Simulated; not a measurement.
System: H6PbCNCl3 (CH3NH3PbCl3).

The structure was built from a prototype and need not be the compound's stable phase.

```
C N H Pb Cl
1.0
     5.58203    0.03468    0.00928
     0.03468    5.71061   -0.01108
     0.00928   -0.01108    5.52379
C N H Pb Cl
1 1 6 1 3
Direct
  0.89975 0.95176 0.99907
  0.13809 0.06035 0.00102
  0.92346 0.76079 0.99465
  0.23720 0.01387 0.84682
  0.80245 0.00981 0.83720
  0.13043 0.24220 0.00440
  0.80197 0.00414 0.16377
  0.23638 0.01003 0.15329
  0.48373 0.49288 0.49977
  0.41798 0.54405 0.99965
  0.43766 0.98739 0.50089
  0.98038 0.42189 0.49915
```

The structure was relaxed with PBEsol-D3(BJ). The runs that relaxed it are not among those shown. Spin-orbit coupling is left out unless a run names it. PAW set soft_2, made with PBE.

Gaps computed with an electronic-structure code without a self-energy: PBEsol 2.42 eV and PBEsol+SOC 1.27 eV.

Question: Estimate the G0W0@PBEsol gap with 4×4×4 mesh, 734 empty bands, screening to 150 eV, default PAW files.

About 3.84 eV: on its mesh the run moves the gap from 2.44 eV by +1.41 eV, and the mesh misses the edges by 0.02 eV. Spin-orbit coupling is not in that value; its −1.15 eV at the PBEsol level would bring it to about 2.68 eV. Bands and cutoff are finite, so the gap is not at the basis limit. The miss can reach some tenths of an eV and take either sign; the mesh is an error of its own. Where an edge is built on 6p states of lead, bismuth or thallium, scalar-relativistic gaps usually stand too wide, by a few tenths to over one eV. The many-body steps are scalar-relativistic: spin-orbit coupling is not in them.

Run times and hardware (H6PbCNCl3, 12 atoms, k-mesh 4×4×4, cutoff 420 eV), all on 1 × NVIDIA H100 80GB HBM3 (shared by up to 6 runs) with 3 threads of AMD EPYC 7R13 (Zen 3), shared host:

| run | level | empty bands | screening cutoff | frequencies | wall time |
| --- | --- | --- | --- | --- | --- |
| SCF and bands | PBEsol | – | – | – | 4.8 s |
| G0W0 | PBEsol | 734 | 150 eV | contour deformation | 2.9 min |
| SCF and bands | PBEsol, spin-orbit | – | – | – | 5.5 s |

[Paths, hosts, dates, memory and timing lines, banners, echoed tables and standing remarks are left out of the program output.]

[Logs are printed without paths, hosts, clocks, repeated set-up lines and the standing remarks that a program may print on its own settings, such as how far it seeks lower states.]

[Runs of the session that timed out or met a known fault of the program may be left out.]

[Cells called generated may have been cut or substituted from an entry of the Crystallography Open Database or the Materials Project.]

[Hosts, paths, dates, database ids (printed as entryN), source tags and the programs' standing remarks are cut or masked in the printed files.]
